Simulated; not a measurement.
## Current across vacuum gaps: Zn(0001) / 4.0 Å vacuum / Zn(0001) and others

The cell holds 20 atoms: 20 Zn. Cell: a = 2.665 Å, b = 2.665 Å, c = 62.520 Å, α = 90.0°, β = 90.0°, γ = 120.0°. It derives from Zn. Regions: left lead, 10 atoms (10 Zn); right lead, 10 atoms (10 Zn). Vacuum lies along c.

| Quantity | Value |
| --- | --- |
| method | plane-wave DFT, PBE, PAW files; density and current solved under bias between two reservoirs (Landauer), atoms on ideal sites; PAW set soft_1 (and 2 further levels or steps) |
| program | unnamed code |
| settings of one run | cutoff 420 eV, 8×8×1 k-mesh, Fermi-Dirac occupations, smearing width 0.1 eV, left face Zn(0001), right face Zn(0001), gap 4 A, plane to plane, PAW set soft 1 |
| cost | 2 runs, 11 min in all on 4 threads of Arm Neoverse V1, shared host (the runs of this entry) |
| notes | The program’s warnings: xc potential rough in thin density. On every other k-point the current at 5.5 Å differs by up to 2.3 % (at 0.8 V), a sign, though no proof, that the mesh serves. |
| I/V at 0.4 V, gap 4 Å | 0.1794 G0 per cell |
| I/V at 0.4 V, gap 5.5 Å | 0.01473 G0 per cell |
| decay constant β between the two widest gaps | 1.67 Å⁻¹ |
| apparent barrier ħ²β²/8m from the widest gaps | 2.64 eV |

Between the two widest gaps the current (at 0.4 V) falls by a factor of 5.3 per ångström (β = 1.7 Å⁻¹), an apparent barrier of 2.6 eV. The gaps are counted from plane to plane of nuclei.

[Hosts, paths, dates, database ids (printed as entryN), source tags and the programs' standing remarks are cut or masked in the printed files.]
